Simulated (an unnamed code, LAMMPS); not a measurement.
# Molecular dynamics of 42In2O3-58Na2O (mol %) with crystalline order left by the classical run (100 atoms), part 3 of 3

How do the atoms of 42In2O3-58Na2O (mol %) with crystalline order left by the classical run (100 atoms) move, and what local order do they keep?

unnamed code; Kohn-Sham DFT, PBEsol, PAW (set soft_2), plane waves.

The cell: 22 In, 30 Na and 48 O. The quench rate of 20 K/ps far exceeds what a furnace or splat quench reaches. The network of bonds at the start is that of the classical potential that made the cell. Only the Γ point is sampled, in a cell whose shortest periodic width is 11 Å.

So far. Step 4 (Dynamics started at 400 K): Over the second half of 104 fs the temperature averages 315 K with swings of 25 K r.m.s. The conserved energy stays within 0.020 meV/atom, peak to peak. From first frame to last Na has the largest mean square displacement, 0.12 Å² at the end; the farthest move is 0.85 Å. The mean temperature of 315 K lies well off the 400 K of the input: without a thermostat, part of the starting kinetic energy flows into potential energy (about half from a start near a minimum).

### Step 6. Single point at the last frame

The last frame is solved again with fuller output, to read the electronic structure of a thermally displaced geometry.

File input.yaml:

```yaml
crystal:
  lattice:
    - [10.88246, 0.0, 0.0]
    - [0.0, 10.88246, 0.0]
    - [0.0, 0.0, 10.88246]
  atoms:
    - { symbol: In, position: [0.30171, 0.31657, 0.09323] }
    - { symbol: In, position: [0.66766, 0.47074, 0.59957] }
    - { symbol: In, position: [0.90281, 0.76812, 0.31221] }
    - { symbol: In, position: [0.36285, 0.38557, 0.78517] }
    - { symbol: In, position: [0.85456, 0.04085, 0.21966] }
    - { symbol: In, position: [0.0207, 0.24506, 0.53515] }
    - { symbol: In, position: [0.34981, 0.04641, 0.21216] }
    - { symbol: In, position: [0.22559, 0.53679, 0.28814] }
    - { symbol: In, position: [0.10396, 0.0533, 0.05889] }
    - { symbol: In, position: [0.39881, 0.77457, 0.31588] }
    - { symbol: In, position: [0.53264, 0.28285, 0.27089] }
    - { symbol: In, position: [0.11645, 0.72079, 0.49662] }
    - { symbol: In, position: [0.66669, 0.79488, 0.15102] }
    - { symbol: In, position: [0.71762, 0.50601, 0.29577] }
    - { symbol: In, position: [0.89899, 0.4238, 0.76183] }
    - { symbol: In, position: [0.80549, 0.04966, 0.88493] }
    - { symbol: In, position: [0.38809, 0.7114, 0.6298] }
    - { symbol: In, position: [0.58703, 0.00559, 0.38899] }
    - { symbol: In, position: [0.02149, 0.28881, 0.25023] }
    - { symbol: In, position: [0.19954, 0.16953, 0.72435] }
    - { symbol: In, position: [0.48702, 0.5538, 0.12758] }
    - { symbol: In, position: [0.24435, 0.89391, 0.84413] }
    - { symbol: Na, position: [0.61418, 0.30236, 0.91616] }
    - { symbol: Na, position: [0.63097, 0.72378, 0.45144] }
    - { symbol: Na, position: [0.17181, 0.46544, 0.57817] }
    - { symbol: Na, position: [0.94083, 0.83059, 0.01558] }
    - { symbol: Na, position: [0.97947, 0.55255, 0.11582] }
    - { symbol: Na, position: [0.95176, 0.51105, 0.44422] }
    - { symbol: Na, position: [0.91266, 0.69546, 0.82062] }
    - { symbol: Na, position: [0.52967, 0.97941, 0.68838] }
    - { symbol: Na, position: [0.66451, 0.79748, 0.8199] }
    - { symbol: Na, position: [0.18401, 0.80818, 0.15793] }
    - { symbol: Na, position: [0.13944, 0.63515, 0.77787] }
    - { symbol: Na, position: [0.83328, 0.98752, 0.50136] }
    - { symbol: Na, position: [0.02733, 0.30893, 0.93782] }
    - { symbol: Na, position: [0.0225, 0.94295, 0.67987] }
    - { symbol: Na, position: [0.08448, 0.99721, 0.35912] }
    - { symbol: Na, position: [0.38274, 0.66863, 0.92568] }
    - { symbol: Na, position: [0.76202, 0.54931, 0.98778] }
    - { symbol: Na, position: [0.56277, 0.58598, 0.80016] }
    - { symbol: Na, position: [0.85066, 0.7116, 0.59934] }
    - { symbol: Na, position: [0.26982, 0.24421, 0.39592] }
    - { symbol: Na, position: [0.70637, 0.19474, 0.70372] }
    - { symbol: Na, position: [0.48662, 0.22719, 0.5677] }
    - { symbol: Na, position: [0.41716, 0.48094, 0.46061] }
    - { symbol: Na, position: [0.29599, 0.99153, 0.5256] }
    - { symbol: Na, position: [0.78058, 0.27993, 0.1192] }
    - { symbol: Na, position: [0.18509, 0.56277, 0.99716] }
    - { symbol: Na, position: [0.48084, 0.90533, 0.97426] }
    - { symbol: Na, position: [0.76502, 0.25275, 0.42978] }
    - { symbol: Na, position: [0.59611, 0.06998, 0.09055] }
    - { symbol: Na, position: [0.40448, 0.11827, 0.91924] }
    - { symbol: O, position: [0.6777, 0.14696, 0.25156] }
    - { symbol: O, position: [0.3194, 0.56183, 0.74615] }
    - { symbol: O, position: [0.02011, 0.59493, 0.62486] }
    - { symbol: O, position: [0.30491, 0.29254, 0.60966] }
    - { symbol: O, position: [0.25676, 0.90902, 0.32534] }
    - { symbol: O, position: [0.82039, 0.25092, 0.89113] }
    - { symbol: O, position: [0.75442, 0.58305, 0.74998] }
    - { symbol: O, position: [0.97373, 0.84923, 0.47602] }
    - { symbol: O, position: [0.50837, 0.91796, 0.2142] }
    - { symbol: O, position: [0.29578, 0.63735, 0.4533] }
    - { symbol: O, position: [0.5391, 0.60795, 0.57451] }
    - { symbol: O, position: [0.97226, 0.51717, 0.91258] }
    - { symbol: O, position: [0.32799, 0.03145, 0.73383] }
    - { symbol: O, position: [0.43405, 0.14207, 0.37213] }
    - { symbol: O, position: [0.11299, 0.085, 0.55532] }
    - { symbol: O, position: [0.45526, 0.80306, 0.79289] }
    - { symbol: O, position: [0.55065, 0.36725, 0.72767] }
    - { symbol: O, position: [0.37187, 0.39926, 0.27477] }
    - { symbol: O, position: [0.87815, 0.41351, 0.25493] }
    - { symbol: O, position: [0.18848, 0.17562, 0.19527] }
    - { symbol: O, position: [0.16187, 0.74928, 0.9436] }
    - { symbol: O, position: [0.94587, 0.15309, 0.37235] }
    - { symbol: O, position: [0.83454, 0.69112, 0.13617] }
    - { symbol: O, position: [0.32301, 0.66012, 0.17631] }
    - { symbol: O, position: [0.14453, 0.43734, 0.1422] }
    - { symbol: O, position: [0.75443, 0.90299, 0.32919] }
    [... 16 atom lines left out ...]
    - { symbol: O, position: [0.61238, 0.39147, 0.42766] }
    - { symbol: O, position: [0.57651, 0.65804, 0.26927] }
    - { symbol: O, position: [0.10149, 0.0472, 0.8649] }
    - { symbol: O, position: [0.44851, 0.19026, 0.09876] }
    - { symbol: O, position: [0.79985, 0.63261, 0.40312] }
    - { symbol: O, position: [0.62673, 0.40677, 0.13976] }
kpoints:
  mp_grid: { grid: [1, 1, 1] }
hamiltonian:
  xc: pbesol
scf:
  occupations: { method: fermi_dirac, width: 0.05 }
output:
  forces: true
  stress: true
  populations: true
  dos:
    method: { smearing: { sigma: 0.15 } }
    de: 0.1
    projected: { site_lists: { In: [In], Na: [Na], O: [O] } }
  eigenvalues: true
  write_density: true
  write_potential: true
  volumetric_format: npy
```

The run is started by

```console
dft run input.yaml --threads 4 --pin off --max-ram 8192MiB --backend cpu --events-out ev --progress --plain --runs-dir out
```

Numbers of over 12 decimals in the logs are rounded to 6 here.

The program printed:

```text
[...]
Crystal: 100 atoms, lattice volume = 1288.787 Å³
Basis set: ecut = 420 eV, 25269 PW (Γ), exchange–correlation on 150×150×150 points (8 copies of the dense FFT grid, shifted against one another)
Bands: 522, of which v1, the nominal top of the filled ones, is band 422 counted from 1 (421 counted from 0)
Symmetry: 1 space group operations
[...]
k-points: 1
[...]
SCF iter   1: F=—  HF=-192777.742695 eV  |F-HF|=—  |Δ(HF+E_count)|=         —  Δρ=1.45e-2  dr2=2.33e0  ethr=1.77e-3  ⟨swp⟩=5.0  Hψ=1917  notcnv=0  defer=87
[...]
SCF iter  12: F=-192777.094045 eV  HF=-192777.094045 eV  |F-HF|=1.86e-9  |Δ(HF+E_count)|=   2.24e-8  Δρ=5.01e-7  dr2=3.57e-9  ethr=1.18e-11  ⟨swp⟩=5.0  Hψ=2813  notcnv=0
SCF 1 converged in 12 iterations: F = -192777.094045 eV  dr2 = 3.57e-9
[...]
SCF converged after 12 iterations
Free energy (F): -192777.094045 eV
[...]
Internal energy: -192777.093232 eV  (E = F + TS)
E sigma→0 (E₀):  -192777.093638 eV
Entropy (-TS):   -0.000812 eV (-0.008 meV/atom)
Fermi energy:    7.458151 eV
[...]
--- Forces (eV/Å), atoms counted from 1 ---
  atom   1  In    -0.55928927     0.78276491    -0.73114175
  atom   2  In    -0.37298663     0.01984510     0.95277099
  atom   3  In     0.46074025    -0.42985320    -0.74502601
  atom   4  In     0.60124569     0.39517629    -0.67412084
  atom   5  In    -0.61985817     0.57601549    -0.41799708
  atom   6  In    -0.58523878     0.17185988    -0.24280206
  atom   7  In    -0.23406852     0.04237429     0.63213724
  atom   8  In    -1.37442192    -0.52688733     0.02847319
  atom   9  In    -0.05666107     0.54050995    -0.27663178
  atom  10  In     0.22753356     0.81565277     1.37573229
  atom  11  In     0.24152897    -0.54401496    -0.43055649
  atom  12  In    -0.09779196     0.40102696     0.76730980
  atom  13  In     0.51503563    -0.22244420    -0.51659975
  atom  14  In    -0.18282291    -0.10512919    -0.67961341
[...]
atom  99  O      0.07070860     0.11156292     1.22493196
  atom 100  O     -0.30260902     1.02501158     0.68951656
  max |Σ_I F_I| component: 2.38e-5 eV/Å
--- Stress (GPa, compression-positive) ---
        3.488854      -1.938460       5.550659
       -1.938460       0.829396      -1.251396
        5.550659      -1.251396      -1.166279
  P = ⅓ Tr σ = 1.0507 GPa (10.507 kbar)
--- Band table (eV) ---
[...]
--- Löwdin populations: 100 sites ---
  site symbol       q [e]
     0     In     11.9834
     1     In     12.0668
     2     In     11.9997
[...]
99      O      6.8157
  spilling = 0.003648 (of n_electrons = 844.000000)
```

Wall time 28 s (4 threads of Intel Xeon 6975P-C (Granite Rapids), shared host); peak memory 2.1 GiB; 1.7 min of CPU time.

Read from the output:

- free energy: -192777.0940 eV
- free energy per atom: -1927.7709 eV/atom
- SCF cycles: 12
- pressure: 1.051 GPa
- r.m.s. force component: 0.4743 eV/Å
- longest force: 1.615 eV/Å
- Fermi energy: 7.458 eV
- gap (highest filled to lowest empty level): 0.7865 eV
- spilling of the projection: 0.003648

Neighbours are counted within 3.09 Å (O-Na), 2.73 Å (O-In), the cutoffs taken from the dynamics.

Length of the force by element and coordination:

| element | coordination | atoms | mean length of the force (eV/Å) | spread | least | most |
| --- | --- | --- | --- | --- | --- | --- |
| In | all | 22 | 0.900 | 0.270 | 0.607 | 1.62 |
| In | 4 | 1 | 0.624 | 0 | 0.624 | 0.624 |
| In | 5 | 6 | 0.810 | 0.16 | 0.610 | 1.02 |
| In | 6 | 15 | 0.954 | 0.293 | 0.607 | 1.62 |
| Na | all | 30 | 0.560 | 0.256 | 0.153 | 1.12 |
| Na | 4 | 1 | 0.547 | 0 | 0.547 | 0.547 |
| Na | 5 | 18 | 0.529 | 0.287 | 0.153 | 1.12 |
| Na | 6 | 9 | 0.592 | 0.208 | 0.270 | 1.08 |
| Na | 7 | 2 | 0.702 | 0.0991 | 0.603 | 0.801 |
| O | all | 48 | 0.825 | 0.288 | 0.221 | 1.61 |
| O | 5 | 11 | 0.788 | 0.284 | 0.343 | 1.23 |
| O | 6 | 29 | 0.813 | 0.265 | 0.221 | 1.36 |
| O | 7 | 7 | 0.958 | 0.358 | 0.487 | 1.61 |
| O | 8 | 1 | 0.643 | 0 | 0.643 | 0.643 |

Löwdin charges by element and coordination (they lack the spilled electrons, 0.031 e an atom on average):

| element | coordination | atoms | mean charge (e) | spread | least | most |
| --- | --- | --- | --- | --- | --- | --- |
| In | all | 22 | 0.965 | 0.0409 | 0.855 | 1.02 |
| In | 4 | 1 | 0.855 | 0 | 0.855 | 0.855 |
| In | 5 | 6 | 0.957 | 0.0272 | 0.928 | 0.994 |
| In | 6 | 15 | 0.976 | 0.0346 | 0.885 | 1.02 |
| Na | all | 30 | 0.783 | 0.0108 | 0.764 | 0.808 |
| Na | 4 | 1 | 0.785 | 0 | 0.785 | 0.785 |
| Na | 5 | 18 | 0.779 | 0.0109 | 0.764 | 0.808 |
| Na | 6 | 9 | 0.787 | 0.0058 | 0.774 | 0.796 |
| Na | 7 | 2 | 0.800 | 0.0068 | 0.793 | 0.807 |
| O | all | 48 | -0.868 | 0.076 | -1.03 | -0.755 |
| O | 5 | 11 | -0.829 | 0.0538 | -0.901 | -0.755 |
| O | 6 | 29 | -0.855 | 0.062 | -1.03 | -0.758 |
| O | 7 | 7 | -0.959 | 0.0632 | -1.02 | -0.822 |
| O | 8 | 1 | -1.03 | 0 | -1.03 | -1.03 |

States in the cell by windows of 1 eV, zero at the Fermi level; the larger projections on atomic orbitals stand beside the total:

```csv
from (eV),to (eV),total,O p,In p,In s,In d
-14,-13,128.0,1.9,0.4,0.1,124.0
-13,-12,87.5,1.2,0.6,0.2,79.8
-12,-11,4.4,0.1,0.0,0.0,3.5
-11,-7,0.0,0.0,0.0,0.0,0.0
-7,-6,6.9,4.0,0.2,2.3,0.1
-6,-5,25.5,15.2,1.4,7.0,0.3
-5,-4,23.2,15.6,3.2,2.8,0.3
-4,-3,43.6,33.9,6.0,1.0,0.5
-3,-2,62.3,53.3,4.6,0.4,0.7
-2,-1,88.7,82.5,1.7,0.2,1.2
-1,0,37.9,36.2,0.3,0.1,0.4
0,1,2.0,0.4,0.0,0.4,0.0
1,2,0.0,0.0,0.0,0.0,0.0
2,3,9.9,3.6,1.3,2.6,0.0
3,4,16.3,5.3,2.4,5.5,0.0
4,5,19.5,5.0,4.5,5.4,0.0
```

Between -26 and -14 eV lie 276 more states.

The stored curve holds about 784 of the 844 electrons; the rest, give or take the few that broadening carries across the Fermi level, lie in deeper levels below its range.

The levels nearest the highest filled one (over half full), pooled over k-points and spins:

```csv
level less the highest filled one (eV),occupation
-0.273,2
-0.243,2
-0.222,2
-0.149,2
-0.0654,2
0,2.00
0.786,0.001
2.64,0
2.72,0
3.01,0
3.2,0
3.23,0
```

Electrostatic potential energy in the ac plane at fractional y = 0.293, with atoms of In and Na and O within 0.2 Å of it. With pseudopotentials it is smooth inside the atoms' cores, unlike the true potential.

Values in eV, 13 rows by 16 columns, each cell a mean:
```
-32  -9  10   1 -10   8  11  10   6 -18 -17   8   9   5  11  -1
 -8   3  11  -9 -24   5   8   9   7 -16 -14   9   1 -14  10   6
  7   8  11  10   7   1   1   9  11  10   9  10  11  11  10  11
-26 -21   9   8   8   6   6  10  11  11  10   8  10  11  10   9
 -4   1  10  10 -14 -15  10   9   9  11  10   9  10   6  11   8
-25  -8   9  11  -9 -11   9   2   3   9  10  10   9   4   8  -9
-21  -5   9  10   9  10  10   7   8  11  11   6  -1   7   8  -7
  6   7   8   4 -12   4  10   9   8  10  10  -1 -21   3   9   8
 -9   1   9   7   1   8   9  -3 -19 -10   7   8   7  10  10   1
-34 -21   7  11  10  10   8 -16 -34 -26   4  10  11  11   7 -21
-19  -6   9   8  -4  -3   7   3  -8  -1   9   6  -7   3   8  -6
  9  10  10  -3 -31 -30  -1  10  11  11  10  -2 -32 -11  10  10
  5   8  10   4 -15 -15   5  11  11   9   8   7   4   8  11   9
```
Columns run along a (10.9 Å; values clipped at the 3rd and 97th percentile), rows up along c (10.9 Å). Atoms in or near the plane, at fractional coordinates: In at (0.53, 0.27), In at (0.02, 0.25), Na at (0.61, 0.92), Na at (0.03, 0.94), Na at (0.78, 0.12), O at (0.30, 0.61), O at (0.05, 0.71), O at (0.25, 0.90).

Valence density in the ac plane at fractional y = 0.293, with atoms of In and Na and O within 0.2 Å of it. It is the smooth field of the valence electrons, not physical close to the nuclei.

Ten steps, logarithmic in the rise over the least value, from '0' (0 e/Å³) to '9' (15 e/Å³), each cell a mean:
```
8861012443210000025641012221014
9972024775310000159983124553115
6641025776310000048972135664213
1100013554321000013320123443100
2221001222222101111000011221101
5654211111222111232100000000012
6875211112221112332100000000013
5764211234431001222100001221113
3432101367752101110000013442112
4431001468752122100000013443223
6652101245531123200000012332235
6642100012110011000000011111125
4432210111000000001111255300013
1233321354100000011111477410001
1233322465200001111111255200001
3322211232100123443110000000012
6652100000111246885310000000125
9973100000111247986310000001247
8863111011111135764210000001136
5532111123321112332110145410123
1110011367642111111111489830011
0000002478853211000000389830011
0000001367642110000000134310000
2210001234321000000000000000001
```
Columns run along a (10.9 Å), rows up along c (10.9 Å). Atoms in or near the plane, at fractional coordinates: In at (0.53, 0.27), In at (0.02, 0.25), Na at (0.61, 0.92), Na at (0.03, 0.94), Na at (0.78, 0.12), O at (0.30, 0.61), O at (0.05, 0.71), O at (0.25, 0.90).

Mean Löwdin charges: In +0.97, Na +0.78, O -0.87 e (they miss 0.36 % of the electrons, so they add up to more than the cell's charge).

Local excerpt of 13 atoms (numbers count through the whole input) about O55, which has 7 bonded neighbours where the commonest count for O is 6; x, y, z are measured from there.

```
atom      x      y      z  distance (Å)  bonds  Löwdin charge (e)     Fx     Fy  Fz (eV/Å)
 O55   0.00   0.00   0.00          0.00      7              -1.01  -0.05   0.35      -0.94
Na33   1.30   0.44   1.67          2.16      5               0.77  -0.15   0.03      -0.23
In12   1.05   1.37  -1.40          2.22      5               0.93  -0.10   0.40       0.77
Na25   1.65  -1.41  -0.51          2.23      6               0.79   0.57  -0.33       0.85
Na41  -1.84   1.27  -0.28          2.26      5               0.77  -0.04  -0.08      -0.18
Na28  -0.74  -0.91  -1.97          2.29      6               0.79   0.12  -0.55      -0.23
Na29  -1.17   1.09   2.13          2.67      5               0.76   0.47  -0.42       0.03
In15  -1.32  -1.86   1.49          2.73      6               0.92   0.29   0.67       0.36
 O82   1.99   2.32   0.28          3.07      6              -0.81   0.68  -0.29      -0.20
 O59  -2.89  -0.13   1.36          3.20      7              -0.96   0.40  -0.84      -0.48
 O60  -0.50   2.77  -1.62          3.25      6              -0.90   0.06  -0.52      -0.13
 O64  -0.52  -0.85   3.13          3.28      7              -1.02  -0.22  -0.33      -0.28
 O87   0.31  -3.17   0.97          3.33      5              -0.77   0.31   0.06      -0.12
```

The column of bonds counts only the pairs O-Na within 3.09 Å, O-In within 2.73 Å; other neighbours, such as metal atoms beside each other in a compound, aren't counted, and periodic images can show an atom twice.

### Step 7. Outcome

| Item | Value |
| --- | --- |
| mean temperature, second half | 315.4 K |
| temperature swing, second half | 25.04 K |
| mean pressure, second half | 2.616 GPa |
| slope of the conserved energy against time, by least squares | 0.0361 meV/atom/ps |
| free energy per atom | -1927.7709 eV/atom |
| pressure | 1.051 GPa |
| r.m.s. force component | 0.4743 eV/Å |
| gap (highest filled to lowest empty level) | 0.7865 eV |
| wall time of the 3 DFT runs | 15 min |

What this shows: Over the second half of 104 fs the temperature averages 315 K with swings of 25 K r.m.s. The conserved energy stays within 0.020 meV/atom, peak to peak. The mean temperature of 315 K lies well off the 400 K of the input: without a thermostat, part of the starting kinetic energy flows into potential energy (about half from a start near a minimum). The count of bonds goes from 288 in the first frame to 286 in the last, by one set of cutoffs: 7 pairs passed out of them and 5 came within. The run spans 0.10 ps, too short for its means to be equilibrium values. Counting bonds as in the table, 68 % of In atoms have 6, 60 % of Na atoms have 5 and 60 % of O atoms have 6 bonded neighbours. Between filled and empty levels lie 0.786 eV (at Γ alone); a semilocal functional tends to put such gaps too low. In a disordered cell it changes from sample to sample, and tail or defect levels can set it.

**Limits.** The starting topology of bonds comes from the classical model; in DFT 7 of its 288 bonded pairs passed out of the cutoffs and 5 came within them. The stress is far from hydrostatic: its diagonal is 3.5, 0.8, -1.2 GPa, compression counted positive. The pressure of a single frame lacks the kinetic term, about 0.34 GPa here.

[Logs are printed without paths, hosts, clocks, repeated set-up lines and the standing remarks that a program may print on its own settings, such as how far it seeks lower states.]

[Hosts, paths, dates, database ids (printed as entryN), source tags and the programs' standing remarks are cut or masked in the printed files.]
